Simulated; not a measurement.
Entries from a set of simulations; values are calculated unless marked as measured.

```cif
data_hfs2
_symmetry_space_group_name_H-M 'P 1'
_symmetry_Int_Tables_number 1
_cell_length_a 3.6118
_cell_length_b 3.6118
_cell_length_c 48.1093
_cell_angle_alpha 90.000
_cell_angle_beta 90.000
_cell_angle_gamma 120.000
_cell_volume 543.50
loop_
_atom_site_label
_atom_site_type_symbol
_atom_site_fract_x
_atom_site_fract_y
_atom_site_fract_z
_atom_site_occupancy
S1 S 0.66667 0.33333 0.40948 1
Hf2 Hf 0.00000 0.00000 0.43979 1
S3 S 0.33333 0.66667 0.47003 1
S4 S 0.66667 0.33333 0.52997 1
Hf5 Hf 0.00000 0.00000 0.56021 1
S6 S 0.33333 0.66667 0.59052 1
_calc_subject 'The 1T-HfS2 bilayer (AA) between two gates'
_calc_method 'plane-wave DFT, PBE-D3(BJ), built-in PAW (and 1 further level or step)'
_calc_program 'unnamed code'
_calc_settings_of_one_run 'cutoff 420 eV, 36×36×1 k-mesh, Fermi-Dirac occupations, smearing width 0.05 eV, 2 layers, stack 1T-HfS2 bilayer (AA), gates two, alike, added electrons 0, distance from the layer to a gate 4 Å'
_calc_cost '10 runs, 41 min in all on 4 threads of Arm Neoverse N1, shared host (the runs of this entry)'
_calc_notes 'The program’s warnings: xc potential rough in thin density. Spin-orbit coupling is left out, which matters for the bands of elements this heavy.'
_calc_gap_with_uncharged_gates '1.13 eV'
_calc_gate_voltage_at_10x1e13_holes_per_cm2 '-3.51 V'
_calc_gate_voltage_at_10x1e13_electrons_per_cm2 '+3.46 V'
_calc_total_capacitance_near_6p5x1e13_holes_per_cm2 '5.41 µF/cm²'
```

[Logs are printed without paths, hosts, clocks, repeated set-up lines and the standing remarks that a program may print on its own settings, such as how far it seeks lower states.]

[Hosts, paths, dates, database ids (printed as entryN), source tags and the programs' standing remarks are cut or masked in the printed files.]

[Maps of the electrostatic potential energy from the program leave out the sawtooth potential of an applied field or a dipole correction, so their vacuum need not be flat; planar profiles and work functions include it.]
